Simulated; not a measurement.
**What other settings do to the phonons of (BaO)2(AgCl)2 [001] superlattice, started as rocksalt type**

Aim: a phonon run on (BaO)2(AgCl)2 [001] superlattice, started as rocksalt type at the usual settings, then tests of other inputs against it.

Method: DFT PBE, scalar-relativistic, plane waves, PAW.

The structure was built from a prototype and need not be the compound's stable phase.

## Step 1: Set-up

The structure is tetragonal, space group P4/nmm (No. 129). Conventional cell: a = 3.901 Å, b = 3.901 Å, c = 11.464 Å, α = 90.00°, β = 90.00°, γ = 90.00°. Nearest to Ag lie 1 O at 2.39 Å and 4 Cl at 2.86 Å. Nearest to Ba lie 5 O at 2.73 to 2.76 Å and 1 Cl at 3.04 Å. Nearest to Cl lie 4 Ag at 2.86 Å and 1 Ba at 3.04 Å. O has 1 Ag at 2.39 Å and 5 Ba at 2.73 to 2.76 Å nearest. Farther neighbours and most contacts between anions are not listed.

## Step 2: Modes at Γ

The cell comes from relaxations at this level that are not shown. The zone centre is the only wavevector solved here; it holds the modes that light can see, as far as symmetry allows. The response to a homogeneous field gives the Born charges and the dielectric tensor, and its change with displacement the Raman tensors.

File input.yaml:

```yaml
crystal:
  lattice:
    - [2.7583081714, 2.7583081714, 0.0]
    - [-2.7583081714, 2.7583081714, 0.0]
    - [0.0, 0.0, 11.4644651175]
  atoms:
    - { symbol: Ag, position: [0.0, 0.0, 0.4483515468] }
    - { symbol: Ag, position: [0.5, 0.5, 0.8016484532] }
    - { symbol: Ba, position: [0.0, 0.0, 0.0014295058] }
    - { symbol: Ba, position: [0.5, 0.5, 0.2485704942] }
    - { symbol: Cl, position: [0.5, 0.5, 0.5134161076] }
    - { symbol: Cl, position: [0.0, 0.0, 0.7365838924] }
    - { symbol: O, position: [0.5, 0.5, 0.0104690207] }
    - { symbol: O, position: [0.0, 0.0, 0.2395309793] }
kpoints:
  mp_grid: { grid: [8, 8, 2] }
hamiltonian:
  xc: pbe
scf:
  occupations: { method: fixed }
output:
  eigenvalues: true
phonons:
  method: dfpt
  dielectric: true
  rigid_motions: translations
  raman: true
```

Run with:

```
dft run input.yaml --threads 4 --pin off --max-ram 14336MiB --backend cpu --events-out ev --progress --plain --runs-dir out
```

Numbers of over 12 decimals in the logs are rounded to 6 here.

The log of the run:

```text
Engine: dft, aarch64-unknown-linux-gnu
Pseudopotentials: kind: paw
Pseudopotential: Ag, paw, valence charge 19, recommended cutoff 420 eV (normal), Ag.paw
Pseudopotential: Ba, paw, valence charge 10, recommended cutoff 420 eV (normal), Ba.paw
Pseudopotential: Cl, paw, valence charge 7, recommended cutoff 420 eV (normal), Cl.paw
Pseudopotential: O, paw, valence charge 6, recommended cutoff 420 eV (normal), O.paw
Functional definition: PBE
  parameter kappa = 0.804
  parameter beta = 0.066725
  exchange = pbe_x(kappa = kappa, mu = beta*pi^2/3)
  correlation = pbe_c(beta = beta)
Crystal: 8 atoms, lattice volume = 174.449 Å³
Basis set: ecut = 420 eV, 3399 PW (Γ), exchange–correlation on 60×60×160 points (8 copies of the dense FFT grid, shifted against one another)
Bands: 51, of which v1, the nominal top of the filled ones, is band 42 counted from 1 (41 counted from 0)
Symmetry: 16 space group operations
k-points: 42 of 128 (irreducible under 2 space group operations, time reversal used)
Non-local potential: Ag, projectors of the file, l = 0: 3, l = 1: 2, l = 2: 2, l = 3: 1
Non-local potential: Ba, projectors of the file, l = 0: 3, l = 1: 2, l = 2: 2, l = 3: 2
Non-local potential: Cl, projectors of the file, l = 0: 2, l = 1: 2, l = 2: 2
Non-local potential: O, projectors of the file, l = 0: 2, l = 1: 2, l = 2: 1
PAW form: soft (Blöchl's): semilocal exchange-correlation on the pseudo side does not see the compensation charge
PAW one-centre angular grid: Ag, 590 points (default); XC on 64 Gauss nodes
PAW one-centre angular grid: Ba, 194 points (default); XC on 64 Gauss nodes
PAW one-centre angular grid: Cl, 110 points (default); XC on 64 Gauss nodes
PAW one-centre angular grid: O, 110 points (default); XC on 64 Gauss nodes
Initial density: superposition of atomic densities (neutral atoms: chi_scale 0, normalization atom), corrected by the library's trained network
Initial wavefunctions: pseudopotential atomic-orbital guess
Functional: x = pbe(κ = 0.804, μ = 0.219515), c = pbe(β = 0.066725)
SCF iter   1: F=—  HF=-30381.122917 eV  |F-HF|=—  |Δ(HF+E_count)|=         —  Δρ=1.49e-3  dr2=8.04e-3  ethr=1.77e-3  ⟨swp⟩=4.4  Hψ=7333  notcnv=0  defer=281
preconditioner: auto → Resta (q_TF=auto, 2.415 Å⁻¹)  ε∞=5.7  [insulator: Δε(μ)=1.718 eV  Ē_g=10.426 eV  n_scr=48 (ndim 8)  ℏωp=22.5 eV  f_vac=0.017  ε∞_Penn≈5.7]
SCF iter   2: F=—  HF=-30381.121670 eV  |F-HF|=—  |Δ(HF+E_count)|=   1.25e-3  Δρ=7.91e-4  dr2=1.62e-3  ethr=9.57e-6  ⟨swp⟩=2.6  Hψ=4614  notcnv=0  defer=292
SCF iter   3: F=—  HF=-30381.121798 eV  |F-HF|=—  |Δ(HF+E_count)|=   1.28e-4  Δρ=6.51e-4  dr2=6.62e-4  ethr=1.92e-6  ⟨swp⟩=2.0  Hψ=3769  notcnv=0  defer=294
SCF iter   4: F=—  HF=-30381.121696 eV  |F-HF|=—  |Δ(HF+E_count)|=   1.02e-4  Δρ=1.34e-4  dr2=6.53e-5  ethr=7.88e-7  ⟨swp⟩=2.0  Hψ=3450  notcnv=0  defer=282
SCF iter   5: F=—  HF=-30381.121700 eV  |F-HF|=—  |Δ(HF+E_count)|=   3.96e-6  Δρ=6.87e-5  dr2=1.14e-5  ethr=7.77e-8  ⟨swp⟩=2.1  Hψ=3694  notcnv=0  defer=221
SCF iter   6: F=—  HF=-30381.121708 eV  |F-HF|=—  |Δ(HF+E_count)|=   7.84e-6  Δρ=3.23e-5  dr2=1.53e-6  ethr=1.36e-8  ⟨swp⟩=2.0  Hψ=3369  notcnv=0  defer=189
SCF iter   7: F=—  HF=-30381.121712 eV  |F-HF|=—  |Δ(HF+E_count)|=   4.59e-6  Δρ=9.32e-6  dr2=1.20e-7  ethr=1.82e-9  ⟨swp⟩=2.0  Hψ=3744  notcnv=0  defer=164
SCF iter   8: F=—  HF=-30381.121712 eV  |F-HF|=—  |Δ(HF+E_count)|=   1.55e-7  Δρ=2.34e-6  dr2=1.03e-8  ethr=1.43e-10  ⟨swp⟩=2.0  Hψ=3736  notcnv=0  defer=164
SCF iter   9: F=—  HF=-30381.121712 eV  |F-HF|=—  |Δ(HF+E_count)|=   2.27e-8  Δρ=4.84e-7  dr2=5.25e-10  ethr=1.22e-11  ⟨swp⟩=2.0  Hψ=3606  notcnv=0  defer=164
SCF iter  10: F=-30381.121712 eV  HF=-30381.121712 eV  |F-HF|=1.46e-11  |Δ(HF+E_count)|=  8.26e-10  Δρ=1.07e-7  dr2=2.47e-11  ethr=1.00e-12  ⟨swp⟩=17.3  Hψ=15928  notcnv=0
SCF 1 converged in 10 iterations: F = -30381.121712 eV  dr2 = 2.47e-11
  greatest PAW one-centre occupation: 1.000 electrons in one spin orbital (limit 2), on the Ag atom at site 1 (counted from 0), in its partial waves of l = 0
DFPT response loops at Γ: preconditioner auto → Resta (q_TF=auto, 2.415 Å⁻¹)  ε∞=5.8 (no band partly filled); β = 1.00, the filter's whole step (`scf.mixing.beta` (0.50) is not read by the response loops at its default; to damp them type it under 1.00, their step now; it binds the ground state too); Broyden in place of MSR1
── the response to a field inside a basis, on 10×10×4 k-points: an SCF that follows is theirs, and a resumed run solves both again ──
Bands: 43, of which v1, the nominal top of the filled ones, is band 42 counted from 1 (41 counted from 0)
k-points: 30
Initial density: handed on by an earlier stage of this run
Initial wavefunctions: pseudopotential atomic-orbital guess (no wavefunctions were taken with the density)
Eigensolver: Dense (30 Hₖ)
SCF iter   1: F=—  HF=-30380.720435 eV  |F-HF|=—  |Δ(HF+E_count)|=         —  Δρ=7.74e-4  dr2=3.40e-4  ethr=1.00e-1
preconditioner: auto → Resta (q_TF=auto, 2.415 Å⁻¹)  ε∞=7.8  [insulator: Δε(μ)=1.900 eV  Ē_g=8.619 eV  n_scr=48 (ndim 8)  ℏωp=22.5 eV  f_vac=0.016  ε∞_Penn≈7.8]
SCF iter   2: F=—  HF=-30380.720535 eV  |F-HF|=—  |Δ(HF+E_count)|=   9.96e-5  Δρ=3.78e-4  dr2=1.03e-4  ethr=4.05e-7
SCF iter   3: F=—  HF=-30380.720587 eV  |F-HF|=—  |Δ(HF+E_count)|=   5.26e-5  Δρ=1.82e-4  dr2=2.77e-5  ethr=1.22e-7
SCF iter   4: F=—  HF=-30380.720600 eV  |F-HF|=—  |Δ(HF+E_count)|=   1.24e-5  Δρ=7.65e-5  dr2=1.05e-5  ethr=3.29e-8
SCF iter   5: F=—  HF=-30380.720599 eV  |F-HF|=—  |Δ(HF+E_count)|=   1.27e-6  Δρ=1.61e-5  dr2=3.82e-7  ethr=1.25e-8
SCF iter   6: F=—  HF=-30380.720599 eV  |F-HF|=—  |Δ(HF+E_count)|=   3.66e-7  Δρ=4.56e-6  dr2=3.63e-8  ethr=4.55e-10
SCF iter   7: F=—  HF=-30380.720599 eV  |F-HF|=—  |Δ(HF+E_count)|=   5.71e-8  Δρ=1.01e-6  dr2=1.77e-9  ethr=4.32e-11
SCF iter   8: F=-30380.720599 eV  HF=-30380.720599 eV  |F-HF|=1.06e-10  |Δ(HF+E_count)|=   2.92e-9  Δρ=1.66e-7  dr2=5.13e-11  ethr=2.10e-12
SCF 1 converged in 8 iterations: F = -30380.720599 eV  dr2 = 5.13e-11
DFPT response loops at Γ: preconditioner auto → Resta (q_TF=auto, 2.415 Å⁻¹)  ε∞=5.6 (no band partly filled); β = 1.00, the filter's whole step (`scf.mixing.beta` (0.50) is not read by the response loops at its default; to damp them type it under 1.00, their step now; it binds the ground state too); Broyden in place of MSR1
DFPT response loops at Γ: mixed as the last ones told, above
[...]
Γ frequencies (cm⁻¹): 0.00 0.00 0.00 38.65 38.65 52.69 52.69 61.01 61.13 61.13 74.13 74.13 78.49 88.44 88.44 107.25 159.18 162.36 162.36 170.38 170.38 198.21 307.49 308.57
  ε∞ (high-frequency dielectric tensor):
        4.669576    -0.000000     0.000000
       -0.000000     4.669576     0.000000
        0.000000     0.000000     4.441274
  ε⁰ (static dielectric tensor: ions relaxed, cell fixed):
       37.231179     0.000000    -0.000000
        0.000000    37.231179     0.000000
       -0.000000     0.000000    11.762562
  ε⁰ − ε∞ (ionic part):
       32.561603     0.000000    -0.000000
        0.000000    32.561603     0.000000
       -0.000000     0.000000     7.321289
  softest optical mode at Γ: 38.65 cm⁻¹; the repairs (sum rule, projections) moved no ω² at Γ by more than (2.15 cm⁻¹)²
  Born effective charges Z* (e; rows j = field, columns β = displacement):
    site 0:
         1.28977    0.00000    0.00000
        -0.00000    1.28977    0.00000
         0.00000    0.00000    1.35891
    site 1:
         1.28977    0.00000    0.00000
        -0.00000    1.28977    0.00000
        -0.00000   -0.00000    1.35891
    site 2:
         2.78643    0.00000   -0.00000
        -0.00000    2.78643   -0.00000
         0.00000    0.00000    2.42393
    site 3:
         2.78643    0.00000    0.00000
        -0.00000    2.78643    0.00000
         0.00000    0.00000    2.42393
    site 4:
        -1.52837   -0.00000   -0.00000
         0.00000   -1.52837   -0.00000
         0.00000    0.00000   -1.41705
    site 5:
        -1.52837   -0.00000    0.00000
         0.00000   -1.52837    0.00000
         0.00000    0.00000   -1.41705
    site 6:
        -2.54783    0.00000    0.00000
        -0.00000   -2.54783   -0.00000
         0.00000    0.00000   -2.36580
    site 7:
        -2.54783    0.00000    0.00000
        -0.00000   -2.54783    0.00000
         0.00000    0.00000   -2.36580
  Z* charge neutrality: 3.566e-2 e pre-enforcement
  solved inside a basis spanned on kpoints, on 10×10×4 k-points transformed towards the longest dipole: ε∞ is read to err by 2.7e-2, Z* by 2.7e-2 e (field_mesh: kpoints solves on kpoints); Z* is corrected for what the basis lacks
  Raman tensors (in the event stream and the table raman_tensors.tsv): an entry may err by 4.5e-1 Å², one of the second-order susceptibility by 1.6e-18 pm/V (basis, points and sum rule); their sum over the sites missed zero by 1.776e-15 Å² ahead of its enforcement
  optical modes at Γ without the LO–TO term, one row a degenerate level:
      ω (cm⁻¹)  modes    IR ((D/Å)²/amu)  static Raman (Å⁴/amu)  depolarisation
         38.65      2             0.0000                 0.6439           0.750
         52.69      2             3.0215                 0.0000               —
         61.01      1             0.0000                11.0513           0.133
         61.13      2            10.6670                 0.0000               —
         74.13      2             0.0000                 0.0131           0.750
         78.49      1             1.3385                 0.0000               —
         88.44      2             0.0000                 0.0021           0.750
        107.25      1             0.0000                 4.5096           0.000
        159.18      1             5.8557                 0.0000               —
        162.36      2            36.4759                 0.0000               —
        170.38      2             0.0000                 1.1846           0.750
        198.21      1             0.0000                83.9414           0.473
        307.49      1             0.0000                61.9808           0.252
        308.57      1            14.3254                 0.0000               —
  optical modes at Γ + LO–TO along q̂ = [1.0000, 0.0000, 0.0000]:
      ω (cm⁻¹)  modes    IR ((D/Å)²/amu)  static Raman (Å⁴/amu)  depolarisation
         38.65      2             0.0000                 0.6439           0.750
         52.69      1             1.5107                 0.0000               —
         54.44      1             0.0028                 0.0000               —
         61.01      1             0.0000                11.0513           0.133
         61.13      1             5.3335                 0.0000               —
         74.13      2             0.0000                 0.0131           0.750
         78.49      1             1.3385                 0.0000               —
         88.44      2             0.0000                 0.0021           0.750
         91.89      1             0.4233                 0.0000               —
        107.25      1             0.0000                 4.5096           0.000
        159.18      1             5.8557                 0.0000               —
        162.36      1            18.2380                 0.0000               —
        170.38      2             0.0000                 1.1846           0.750
        198.21      1             0.0000                83.9414           0.473
        295.19      1            24.6561                 0.0000               —
        307.49      1             0.0000                61.9808           0.252
        308.57      1            14.3254                 0.0000               —
  optical modes at Γ + LO–TO along q̂ = [0.0000, 1.0000, 0.0000]:
      ω (cm⁻¹)  modes    IR ((D/Å)²/amu)  static Raman (Å⁴/amu)  depolarisation
         38.65      2             0.0000                 0.6439           0.750
         52.69      1             1.5107                 0.0000               —
         54.44      1             0.0028                 0.0000               —
         61.01      1             0.0000                11.0513           0.133
         61.13      1             5.3335                 0.0000               —
         74.13      2             0.0000                 0.0131           0.750
         78.49      1             1.3385                 0.0000               —
         88.44      2             0.0000                 0.0021           0.750
         91.89      1             0.4233                 0.0000               —
        107.25      1             0.0000                 4.5096           0.000
        159.18      1             5.8557                 0.0000               —
        162.36      1            18.2380                 0.0000               —
        170.38      2             0.0000                 1.1846           0.750
        198.21      1             0.0000                83.9414           0.473
        295.19      1            24.6561                 0.0000               —
        307.49      1             0.0000                61.9808           0.252
        308.57      1            14.3254                 0.0000               —
  optical modes at Γ + LO–TO along q̂ = [0.0000, 0.0000, 1.0000]:
      ω (cm⁻¹)  modes    IR ((D/Å)²/amu)  static Raman (Å⁴/amu)  depolarisation
         38.65      2             0.0000                 0.6439           0.750
         52.69      2             3.0215                 0.0000               —
         61.01      1             0.0000                11.0513           0.133
         61.13      2            10.6670                 0.0000               —
         74.13      2             0.0000                 0.0131           0.750
         87.85      1             0.2305                 0.0000               —
         88.44      2             0.0000                 0.0021           0.750
        107.25      1             0.0000                 4.5096           0.000
        162.36      2            36.4759                 0.0000               —
        170.38      2             0.0000                 1.1846           0.750
        189.23      1             2.2368                 0.0000               —
        198.21      1             0.0000                83.9414           0.473
        307.49      1             0.0000                61.9808           0.252
        377.40      1            19.0522                 0.0000               —
[key lines of the parts left out:]
SCF converged after 10 iterations
Free energy (F): -30381.121712 eV
Fermi energy:    7.639068 eV
```

Wall time 8 min (4 threads of Arm Neoverse V2, shared host); peak memory 3.3 GiB.

This step gave:

| Quantity | Value |
| --- | --- |
| gap on the k-mesh | 1.758 eV |
| volume per atom | 21.81 Å³ |
| sum-rule residual before enforcement | 1.32e-4 eV/Å² |
| miss of the charge sum rule | 0.03566 e |
| estimated error of the dielectric tensor | 0.02658 |
| estimated error of the Born charges | 0.02686 e |
| point group | 4/mmm |
| highest optical mode at the zone centre (no LO-TO term) | 308.6 cm⁻¹ |
| lowest optical zone-centre mode | 38.65 cm⁻¹ |
| mean high-frequency dielectric constant | 4.593 |
| largest Born charge (third of the trace) | 2.666 e |
| mean static dielectric constant | 28.74 |
| top of the zone-centre spectrum with the field | 377.4 cm⁻¹ |

Without the LO-TO term. Patterns of degenerate modes are one choice out of their space. Modes at Γ, with each element's share of the kinetic energy:

| mode | frequency (cm⁻¹) | symmetry | Ag % | Ba % | Cl % | O % |
| --- | --- | --- | --- | --- | --- | --- |
| 1 | 0.0 | acoustic | 36 | 46 | 12 | 5 |
| 2 | 0.0 | acoustic | 36 | 46 | 12 | 5 |
| 3 | 0.0 | acoustic | 36 | 46 | 12 | 5 |
| 4 | 38.6 | Eg | 87 | 9 | 3 | 1 |
| 5 | 38.6 | Eg | 87 | 9 | 3 | 1 |
| 6 | 52.7 | Eu | 28 | 48 | 24 | 0 |
| 7 | 52.7 | Eu | 28 | 48 | 24 | 0 |
| 8 | 61.0 | A1g | 90 | 4 | 4 | 2 |
| 9 | 61.1 | Eu | 36 | 1 | 62 | 2 |
| 10 | 61.1 | Eu | 36 | 1 | 62 | 2 |
| 11 | 74.1 | Eg | 10 | 89 | 0 | 1 |
| 12 | 74.1 | Eg | 10 | 89 | 0 | 1 |
| 13 | 78.5 | A2u | 64 | 25 | 8 | 3 |
| 14 | 88.4 | Eg | 4 | 0 | 94 | 2 |
| 15 | 88.4 | Eg | 4 | 0 | 94 | 2 |
| 16 | 107.2 | A1g | 8 | 79 | 12 | 2 |
| 17 | 159.2 | A2u | 0 | 24 | 75 | 1 |
| 18 | 162.4 | Eu | 0 | 5 | 2 | 92 |
| 19 | 162.4 | Eu | 0 | 5 | 2 | 92 |
| 20 | 170.4 | Eg | 0 | 1 | 3 | 96 |
| 21 | 170.4 | Eg | 0 | 1 | 3 | 96 |
| 22 | 198.2 | A1g | 1 | 12 | 83 | 4 |
| 23 | 307.5 | A1g | 1 | 4 | 1 | 93 |
| 24 | 308.6 | A2u | 0 | 4 | 5 | 91 |

Displacements in mode 5 (38.6 cm⁻¹), the largest set to 1:
```
Ag1  1.00  0.27  0.00
Ag2 -1.00 -0.27  0.00
Ba3 -0.29 -0.08  0.00
Ba4  0.29  0.08  0.00
Cl5  0.33  0.09  0.00
Cl6 -0.33 -0.09  0.00
O7  -0.26 -0.07  0.00
O8   0.26  0.07  0.00
```

Displacements in mode 23 (307.5 cm⁻¹), the largest set to 1:
```
Ag1  0.00  0.00 -0.04
Ag2  0.00  0.00  0.04
Ba3  0.00  0.00  0.07
Ba4  0.00  0.00 -0.07
Cl5  0.00  0.00  0.07
Cl6  0.00  0.00 -0.07
O7   0.00  0.00 -1.00
O8   0.00  0.00  1.00
```

Before it was imposed, the acoustic sum rule was missed by 1.3e-4 eV/Å² and the charge sum rule by 0.036 e. The charge miss is large and points to the mesh or the basis. The lowest optical mode is real, 38.6 cm⁻¹.

The log warns of the k mesh: “the force constants stand on the 8×8×2 k-mesh, whose period is 12.14 times the interband length at k = (0.0000, 0.0000, 0.0000), direct gap 1.960 eV, under 14: take them and everything formed from them as unconverged”.

(Part 1 of 2 ends here.)

[Logs are printed without paths, hosts, clocks, repeated set-up lines and the standing remarks that a program may print on its own settings, such as how far it seeks lower states.]

[Hosts, paths, dates, database ids (printed as entryN), source tags and the programs' standing remarks are cut or masked in the printed files.]
